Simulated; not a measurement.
# One crystal, many levels of theory: ZrS2/ZrSe2 (heterobilayer)

Aim: the gap of ZrS2/ZrSe2 (heterobilayer) at several levels of theory on one structure, with the time that each takes.

Main program and level: unnamed code; density functionals, hybrids and G0W0, plane waves, PAW.

### 1. The structure

The cell holds 6 atoms: 2 Zr, 2 S and 2 Se. Cell: a = 3.701 Å, b = 3.701 Å, c = 41.300 Å, α = 90.0°, β = 90.0°, γ = 120.0°. Regions: layer 1 (ZrS2), 3 atoms (1 Zr and 2 S); layer 2 (ZrSe2), 3 atoms (1 Zr and 2 Se). Vacuum lies along c.

The structure was relaxed with PBE-D3(BJ). The runs that relaxed it are not among those shown. The Coulomb interaction is cut off across the vacuum.

The logs state that the PAW files were generated under PBE.

### 2. PBE on the 6×6×1 mesh

Levels along a band path and on the mesh show where this functional puts the band edges.

This step: DFT, PBE, plane waves, PAW; PAW set soft_1.

File input.yaml:

```yaml
crystal:
  lattice:
    - [3.7013494777, 0.0, 0.0]
    - [-1.8506747389, 3.205462676, 0.0]
    - [0.0, 0.0, 41.3]
  atoms:
    - { symbol: Zr, position: [0.0, 0.0, 0.4252441365] }
    - { symbol: S, position: [0.3333333333, 0.6666666667, 0.4598859232] }
    - { symbol: S, position: [0.6666666667, 0.3333333333, 0.3905660921] }
    - { symbol: Zr, position: [0.3333333333, 0.6666666667, 0.570327652] }
    - { symbol: Se, position: [0.0, 0.0, 0.6094339079] }
    - { symbol: Se, position: [0.6666666667, 0.3333333333, 0.5313117805] }
  periodic: [true, true, false]
kpoints:
  mp_grid: { grid: [6, 6, 1] }
  band_path:
    path:
      - [0, 0, 0]
      - [0.5, 0, 0]
      - [0.3333333333333, 0.3333333333333, 0]
      - [0, 0, 0]
    npoints: 10
hamiltonian:
  xc: pbe
  pseudopotentials: { kind: paw, paw: { folder: soft_1 } }
scf:
  occupations: { method: fermi_dirac, width: 0.02 }
  n_extra_bands: 6
output:
  eigenvalues: true
  write_density: true
  write_potential: true
  elf: true
  volumetric_format: npy
```

Run with:

```console
> dft run input.yaml --threads 8 --pin off --max-ram 17510MiB --backend cpu --events-out ev --progress --plain --runs-dir out
```

Numbers of over 12 decimals in the logs are rounded to 6 here.

The log of the run:

```text
scf.n_extra_bands = 6 over 34 filled bands (N_el = 68.0): the run solves 40 bands
Engine: dft, aarch64-unknown-linux-gnu
Pseudopotentials: kind: paw
Pseudopotential: Zr, paw, valence charge 12, recommended cutoff 420 eV (normal), soft_1/Zr.paw
Pseudopotential: S, paw, valence charge 6, recommended cutoff 420 eV (normal), soft_1/S.paw
Pseudopotential: Se, paw, valence charge 16, recommended cutoff 420 eV (normal), soft_1/Se.paw
Functional definition: PBE
  parameter kappa = 0.804
  parameter beta = 0.066725
  exchange = pbe_x(kappa = kappa, mu = beta*pi^2/3)
  correlation = pbe_c(beta = beta)
Crystal: 6 atoms, lattice volume = 490.005 Å³
Basis set: ecut = 420 eV, 9631 PW (Γ)
Bands: 40, of which v1, the nominal top of the filled ones, is band 34 counted from 1 (33 counted from 0)
Symmetry: 6 space group operations
Space group: P3m1 (ITA 156), of the structure as read, at distance tolerance 7.9e-5 Å
k-points: 7 of 36 (time reversal used)
Non-local potential: Zr, projectors of the file, l = 0: 3, l = 1: 2, l = 2: 2, l = 3: 1
Non-local potential: S, projectors of the file, l = 0: 2, l = 1: 2, l = 2: 1
Non-local potential: Se, projectors of the file, l = 0: 2, l = 1: 2, l = 2: 3, l = 3: 1
PAW form: soft (Blöchl's): semilocal exchange-correlation on the pseudo side does not see the compensation charge
PAW one-centre angular grid: Zr, 590 points (default); XC on 64 Gauss nodes
PAW one-centre angular grid: S, 110 points (default); XC on 64 Gauss nodes
PAW one-centre angular grid: Se, 590 points (default); XC on 64 Gauss nodes
Initial wavefunctions: pseudopotential atomic-orbital guess
Functional: x = pbe(κ = 0.804, μ = 0.219515), c = pbe(β = 0.066725)
SCF iter   1: F=—  HF=-21119.936137 eV  |F-HF|=—  |Δ(HF+E_count)|=         —  Δρ=2.41e-2  dr2=4.51e0  ethr=3.10e-3  ⟨swp⟩=12.1  Hψ=1622  notcnv=0
preconditioner: auto → Resta (q_TF=auto, 1.963 Å⁻¹)  ε∞=2.5  [insulator: Δε(μ)=0.728 eV  Ē_g=7.723 eV  σ=0.020 eV  W_gap=1.00  n_scr=30 (ndim 8)  ℏωp=9.5 eV  f_vac=0.691  D(μ)=0.00/eV (n_scr^D=0)  ε∞_Penn≈2.5  vacuum switching on, ρ_ref=4.3e-3 e/Å³]
SCF iter   2: F=—  HF=-21118.748250 eV  |F-HF|=—  |Δ(HF+E_count)|=    1.19e0  Δρ=9.76e-3  dr2=6.87e-1  ethr=3.10e-3  ⟨swp⟩=4.1  Hψ=583  notcnv=0  defer=10
preconditioner: auto → LDOS  [insulator: Δε(μ)=0.164 eV  Ē_g=6.981 eV  σ=0.020 eV  W_gap=0.96  n_scr=30 (ndim 8)  ℏωp=9.5 eV  f_vac=0.691  D(μ)=0.31/eV (n_scr^D=4)  ε∞_Penn≈2.8  β→1.0]
SCF iter   3: F=—  HF=-21118.810931 eV  |F-HF|=—  |Δ(HF+E_count)|=   6.27e-2  Δρ=6.20e-3  dr2=8.23e-1  ethr=1.01e-3  ⟨swp⟩=5.3  Hψ=752  notcnv=0  defer=10
SCF iter   4: F=—  HF=-21118.656748 eV  |F-HF|=—  |Δ(HF+E_count)|=   1.54e-1  Δρ=1.93e-3  dr2=4.51e-2  ethr=1.01e-3  ⟨swp⟩=3.9  Hψ=520  notcnv=0  defer=9
SCF iter   5: F=—  HF=-21118.652474 eV  |F-HF|=—  |Δ(HF+E_count)|=   4.27e-3  Δρ=7.28e-4  dr2=1.10e-2  ethr=6.63e-5  ⟨swp⟩=4.1  Hψ=550  notcnv=0  defer=8
SCF iter   6: F=—  HF=-21118.651072 eV  |F-HF|=—  |Δ(HF+E_count)|=   1.40e-3  Δρ=1.74e-4  dr2=4.53e-4  ethr=1.62e-5  ⟨swp⟩=3.1  Hψ=513  notcnv=0  defer=8
SCF iter   7: F=—  HF=-21118.651086 eV  |F-HF|=—  |Δ(HF+E_count)|=   1.38e-5  Δρ=8.97e-5  dr2=1.19e-4  ethr=6.67e-7  ⟨swp⟩=3.1  Hψ=493  notcnv=0  defer=8
SCF iter   8: F=—  HF=-21118.651113 eV  |F-HF|=—  |Δ(HF+E_count)|=   2.68e-5  Δρ=5.46e-5  dr2=1.52e-4  ethr=1.75e-7  ⟨swp⟩=3.1  Hψ=460  notcnv=0  defer=8
SCF iter   9: F=—  HF=-21118.651100 eV  |F-HF|=—  |Δ(HF+E_count)|=   1.32e-5  Δρ=1.63e-5  dr2=2.42e-5  ethr=1.75e-7  ⟨swp⟩=2.1  Hψ=350  notcnv=0  defer=8
SCF iter  10: F=—  HF=-21118.651261 eV  |F-HF|=—  |Δ(HF+E_count)|=   1.62e-4  Δρ=9.41e-6  dr2=6.93e-6  ethr=3.56e-8  ⟨swp⟩=2.3  Hψ=360  notcnv=0  defer=8
SCF iter  11: F=—  HF=-21118.651260 eV  |F-HF|=—  |Δ(HF+E_count)|=   8.15e-7  Δρ=5.24e-6  dr2=6.01e-7  ethr=1.02e-8  ⟨swp⟩=2.7  Hψ=377  notcnv=0  defer=8
SCF iter  12: F=-21118.651260 eV  HF=-21118.651260 eV  |F-HF|=3.02e-8  |Δ(HF+E_count)|=   6.36e-8  Δρ=2.24e-6  dr2=5.50e-8  ethr=1.47e-10  ⟨swp⟩=11.9  Hψ=1295  notcnv=0
SCF 1 converged in 12 iterations: F = -21118.651260 eV  dr2 = 5.50e-8
[...]
NSCF: frozen V_eff on 31 k-points
WARN: The output density's exchange-correlation potential varies sharply where the density is thin. Do not read a vacuum level from v_tot or v_xc, or from such a field of the output density. On a cell that repeats whose density bears no net charge and no dipole along the vacuum's axis use v_es (v_loc + v_h of the components); under efield.dipole_correction with no amplitude use v_es + v_field, which holds any externa [...]
SCF converged after 12 iterations
Free energy (F): -21118.651260 eV
Harris-Foulkes:  -21118.651260 eV  (|F-HF|=3.02e-8)
Internal energy: -21118.650995 eV  (E = F + TS)
E sigma→0 (E₀):  -21118.651128 eV
Entropy (-TS):   -0.000266 eV (-0.044 meV/atom)
Fermi energy:    -5.344090 eV
--- Per-component energies (eV) ---
  E_band       = -2008.600443
  E_kinetic    = 1064.897756
  E_local      = -243910.338946  (includes V_loc(G=0)·N_el)
  E_nonlocal   = -494.733134
  E_hartree    = 121314.045093
  E_xc         = -659.476025
  E_vxc        = -714.206060  (∫ρ·V_xc dr)
  E_paw        = -11403.571639  (= ΣΔE_a)
  E_vpaw       = -582.346748  (= ΣTr[D̂ρ^β])
  E_aug_tail   = -0.000797  (compensation charges beyond the density's cutoff)
  E_ewald      = 112970.526698
  E_smearing   = -0.000266  (= −TS)
  E_closure    = 0.000000  (closes the sum)
  Σ components = -21118.651260   (vs F -21118.651260, Δ=0.00e0)
--- Band table (eV; the first three rows and the last of 7) ---
  k-point 0: bands = [... 30 lower, -6.4963, -6.4104, -5.4361, -5.4361, -4.7768, -4.7768, -4.3790, -4.3790, ... 2 higher]
  k-point 1: bands = [... 30 lower, -7.0483, -6.8325, -6.2145, -6.1473, -4.7309, -4.4960, -4.0645, -3.5932, ... 2 higher]
  k-point 2: bands = [... 30 lower, -7.4439, -7.1619, -6.8004, -6.5335, -5.0613, -5.0088, -3.3517, -3.0390, ... 2 higher]
  k-point 6: bands = [... 30 lower, -7.9523, -7.7724, -7.7704, -7.4762, -4.1318, -3.4877, -3.3049, -3.2702, ... 2 higher]
```

It took 7 s on 8 threads of Arm Neoverse V1, shared host; peak memory 1.4 GiB; 53 s of CPU time.

Numbers from this step:

| Item | Value |
| --- | --- |
| filled bands | 34 |
| gap | 0.1950 eV |
| valence top at | Γ |
| conduction bottom at | M |
| least direct gap | 0.6593 eV |
| cell height | 41.3 Å |
| thickness between outer atoms | 9.039 Å |
| ionisation potential (top face) | 5.397 eV |
| electron affinity (top face) | 5.202 eV |

Over mesh and path the gap is 0.195 eV, from k = Γ to k = (0.500, 0.000, 0.000). The least direct gap found is 0.659 eV, at k = Γ. The program's warnings for this run: xc potential rough in thin density.

### 3. PBE+SOC on the 6×6×1 mesh

This run has two-component orbitals with spin-orbit coupling.

This step: DFT, PBE with spin-orbit coupling, plane waves, PAW; PAW set soft_1.

input.yaml: that of step 2 with these lines changed.

```diff
@@ -16,19 +16,14 @@
   band_path:
-    path:
-      - [0, 0, 0]
-      - [0.5, 0, 0]
-      - [0.3333333333333, 0.3333333333333, 0]
-      - [0, 0, 0]
-    npoints: 10
+    path: [[0.0, 0.0, 0.0], [0.5, 0.0, 0.0], [0.3333333333, 0.3333333333, 0.0]]
+    npoints: 1
 hamiltonian:
   xc: pbe
-  pseudopotentials: { kind: paw, paw: { folder: soft_1 } }
+  pseudopotentials: { kind: paw_fr, paw: { folder: soft_1 } }
 scf:
   occupations: { method: fermi_dirac, width: 0.02 }
-  n_extra_bands: 6
+  n_extra_bands: 12
+magnetization:
+  noncollinear: true
+  spin_orbit: true
 output:
   eigenvalues: true
-  write_density: true
-  write_potential: true
-  elf: true
-  volumetric_format: npy
```

The log of the run:

```text
[...]
non-collinear run that drives no moment, with spin-orbit: no starting moment large enough to seed its density (crystal.atoms[].spin), no starting occupations that ask for one, no magnetisation constraint and no magnetic field, so the semilocal B_xc is pinned to zero
Crystal: 6 atoms, lattice volume = 490.005 Å³
Basis set: ecut = 420 eV, 9631 PW (Γ)
Bands: 80, of which v1, the nominal top of the filled ones, is band 68 counted from 1 (67 counted from 0)
Symmetry: 6 space group operations + 6 with time reversal
[...]
k-points: 7 of 36 (time reversal used)
Projection manifold: j_resolved (fully-relativistic pseudo-atomic orbitals)
[...]
SCF iter   1: F=—  HF=-21121.991995 eV  |F-HF|=—  |Δ(HF+E_count)|=         —  Δρ=2.41e-2  dr2=4.52e0  dr2_m=0.00e0 (ungated)  ethr=3.10e-3  |M|=0.00e0 ∫|m|=0.00e0 μB  |m|>n=0.0e0 m-floor=0.0e0 τ_xc=0.0e0  β_m=0.30  ⟨swp⟩=11.1  Hψ=3357  notcnv=0
[...]
site 2: m = (+0.0000, +0.0000, +0.0000) μB, |m| = 0.0000 μB  (R = 1.06 Å)
  site 3: m = (+0.0000, +0.0000, +0.0000) μB, |m| = 0.0000 μB  (R = 1.10 Å)
  site 4: m = (+0.0000, +0.0000, +0.0000) μB, |m| = 0.0000 μB  (R = 1.10 Å)
  site 5: m = (+0.0000, +0.0000, +0.0000) μB, |m| = 0.0000 μB  (R = 1.10 Å)
Free energy (F): -21120.704333 eV
[...]
Internal energy: -21120.702215 eV  (E = F + TS)
E sigma→0 (E₀):  -21120.703274 eV
Entropy (-TS):   -0.002119 eV (-0.353 meV/atom)
Fermi energy:    -5.285159 eV
[...]
--- Band table (eV; the first three rows and the last of 7) ---
  k-point 0: bands = [... 64 lower, -5.5812, -5.5812, -5.2949, -5.2949, -4.7664, -4.7664, -4.7615, -4.7615, ... 8 higher]
  k-point 1: bands = [... 64 lower, -6.3048, -6.2669, -6.0864, -6.0786, -4.7192, -4.7176, -4.5009, -4.4986, ... 8 higher]
  k-point 2: bands = [... 64 lower, -6.8513, -6.8450, -6.5070, -6.5065, -5.0567, -5.0540, -5.0078, -5.0041, ... 8 higher]
  k-point 6: bands = [... 64 lower, -7.7785, -7.7724, -7.4860, -7.4630, -4.1196, -4.1193, -3.4933, -3.4883, ... 8 higher]
[key lines of the parts left out:]
SCF converged after 13 iterations
Magnetization: |M| = 0.0000 μB,  M = (+0.0000, +0.0000, +0.0000) μB
```

It took 24 s on 8 threads; peak memory 4 GiB.

This step gave:

```
gap                             : 0.04999 eV
valence top at                  : Γ
conduction bottom at            : M
least direct gap                : 0.5285 eV
cell height                     : 41.3 Å
thickness between outer atoms   : 9.039 Å
ionisation potential (top face) : 5.244 eV
electron affinity (top face)    : 5.194 eV
```

Over mesh and listed points the gap is 0.050 eV, from k = Γ to k = (0.500, 0.000, 0.000). The least direct gap found is 0.529 eV, at k = Γ. A gap this narrow can be one between bands that have crossed; their order was not checked. It is no wider than five times the smearing of 0.02 eV. PBE+SOC against PBE: 0.050 − 0.195 = −0.145 eV, with the same mesh, set of files (read in its fully relativistic form for the spin-orbit run) and cutoff, and both edges at the same k points. The spin-orbit run sees mesh and listed points alone, so its gap is an upper bound: the coupling can move an edge off these points, the more so as this crystal has no centre of inversion, and the change over the zone, its sign included where it is small, is not known. The order of the bands was not checked, so with a gap cut this far they may have crossed.

### 4. HSE06 on the 6×6×1 mesh

HSE06 mixes in a quarter of exact exchange at short range.

This step: DFT, HSE06, plane waves, PAW; PAW set soft_1.

input.yaml: that of step 3 with these lines changed.

```diff
@@ -19,10 +19,7 @@
 hamiltonian:
-  xc: pbe
-  pseudopotentials: { kind: paw_fr, paw: { folder: soft_1 } }
+  xc: hse06
+  pseudopotentials: { kind: paw, paw: { folder: soft_1 } }
 scf:
-  occupations: { method: fermi_dirac, width: 0.02 }
-  n_extra_bands: 12
-magnetization:
-  noncollinear: true
-  spin_orbit: true
+  occupations: { method: fixed }
+  n_extra_bands: 6
 output:
```

The log of the run:

```text
[...]
davidson cushion auto → on  (no smearing: the cushion is to keep the highest requested band from converging to the state above it; pin scf.eigensolver.cushion to override)
Crystal: 6 atoms, lattice volume = 490.005 Å³
Basis set: ecut = 420 eV, 9631 PW (Γ)
Bands: 40, of which v1, the nominal top of the filled ones, is band 34 counted from 1 (33 counted from 0)
Symmetry: 6 space group operations
[...]
k-points: 7 of 36 (time reversal used)
[...]
k-point 0: bands = [... 30 lower, -7.1656, -7.0148, -5.9504, -5.9504, -4.5317, -4.5317, -4.1445, -4.1445, ... 2 higher]
  k-point 1: bands = [... 30 lower, -7.7374, -7.5078, -6.8118, -6.6818, -4.5118, -4.2847, -3.7695, -3.3077, ... 2 higher]
  k-point 2: bands = [... 30 lower, -8.2229, -7.8950, -7.4706, -7.1740, -4.8971, -4.8449, -2.9480, -2.6167, ... 2 higher]
  k-point 6: bands = [... 30 lower, -8.8341, -8.5589, -8.5501, -8.2711, -3.8097, -3.1375, -2.9198, -2.8791, ... 2 higher]
  the weakly bound empty levels are not read free of the cell's end (exact_exchange)
[key lines of the parts left out:]
Free energy (F): -21127.934974 eV
Fermi energy:    -5.950401 eV
```

It took 99 s on 8 threads; peak memory 8.7 GiB; 12 min of CPU time.

Numbers from this step:

```yaml
gap: 0.8264 eV
valence_top_at: Γ
conduction_bottom_at: M
least_direct_gap: 1.419 eV
ionisation_potential_top_face: 5.930 eV
electron_affinity_top_face: 5.104 eV
exact_exchange_fraction: 0.25
```

Over mesh and listed points the gap is 0.826 eV, from k = Γ to k = (0.500, 0.000, 0.000). The least direct gap found is 1.419 eV, at k = Γ. HSE06 against PBE: 0.826 − 0.195 = +0.631 eV. The runs also differ in occupations, so how much of this comes from the functional alone is not known. The program's warnings for this run: metallic iterate.

### 5. G0W0@PBE, 6×6×1 mesh, 722 empty bands, screening to 75 eV, PAW set soft_1 files

G0W0 replaces the xc potential by a self-energy built once from the orbitals of the start. Levels are corrected in the window of bands that the input names, at points of the mesh.

This step: G0W0 on PBE, plane waves, PAW; PAW set soft_1.

input.yaml: that of step 4 with these lines changed.

```diff
@@ -15,7 +15,4 @@
   mp_grid: { grid: [6, 6, 1] }
-  band_path:
-    path: [[0.0, 0.0, 0.0], [0.5, 0.0, 0.0], [0.3333333333, 0.3333333333, 0.0]]
-    npoints: 1
 hamiltonian:
-  xc: hse06
+  xc: pbe
   pseudopotentials: { kind: paw, paw: { folder: soft_1 } }
@@ -23,4 +20,8 @@
   occupations: { method: fixed }
-  n_extra_bands: 6
-output:
-  eigenvalues: true
+  convergence: { dr2_threshold: 1.0e-10 }
+gw:
+  n_empty_bands: 722
+  ecut_chi: 75.0
+  qp_bands: [v2, c2]
+  qp_kpoints: band_edges
+  screening: { model: contour_deformation }
```

The log of the run:

```text
[...]
Crystal: 6 atoms, lattice volume = 490.005 Å³
Basis set: ecut = 420 eV, 9631 PW (Γ)
Bands: 41, of which v1, the nominal top of the filled ones, is band 34 counted from 1 (33 counted from 0)
Symmetry: 6 space group operations
[...]
k-points: 7 of 36 (time reversal used)
[...]
1    36     -4.4952   -10.3908    -4.5594   -15.4276  0.6940    -4.0028    -4.0178  root
[...]
3    33     -7.0781   -17.2251     2.2255   -14.5970  0.6822    -7.4921    -7.4807  root
     3    34     -6.5067   -17.4552     1.9516   -15.1220  0.6971    -6.8973    -6.8883  root
     3    35     -5.2403   -10.2336    -3.9904   -14.6337  0.7043    -4.8215    -4.8306  root
     3    36     -5.2042   -10.1163    -4.1702   -14.8055  0.7026    -4.6683    -4.6853  root
[key lines of the parts left out:]
SCF converged after 15 iterations
Free energy (F): -21118.651215 eV
Fermi energy:    -5.434580 eV
```

It took 14 min on 8 threads; peak memory 14 GiB; 1.7 h of CPU time.

This step gave:

- bands summed: 756
- plane waves in the screening matrix: 761
- G0W0 gap over the corrected points: 0.8935 eV
- k of the valence top: 0, 0, 0
- k of the conduction bottom: 0, -0.5, 0
- starting gap on the mesh: 0.1943 eV
- Z at the valence top: 0.7101
- Z at the conduction bottom: 0.7043
- least direct G0W0 gap over the corrected points: 1.590 eV

Over 4 of 7 irreducible mesh points the G0W0 gap is 0.893 eV, from k = Γ to k = (0.000, -0.500, 0.000). The PBE gap of this run on the mesh is 0.194 eV. The two states that bound the G0W0 gap lie that far apart at the start, so the correction of the gap is 0.893 − 0.194 = +0.699 eV.

[end of part 1 of 2]

[Paths, hosts, dates, memory and timing lines, banners, echoed tables and standing remarks are left out of the program output.]

[Logs are printed without paths, hosts, clocks, repeated set-up lines and the standing remarks that a program may print on its own settings, such as how far it seeks lower states.]

[Runs of the session that timed out or met a known fault of the program may be left out.]

[Cells called generated may have been cut or substituted from an entry of the Crystallography Open Database or the Materials Project.]

[Hosts, paths, dates, database ids (printed as entryN), source tags and the programs' standing remarks are cut or masked in the printed files.]
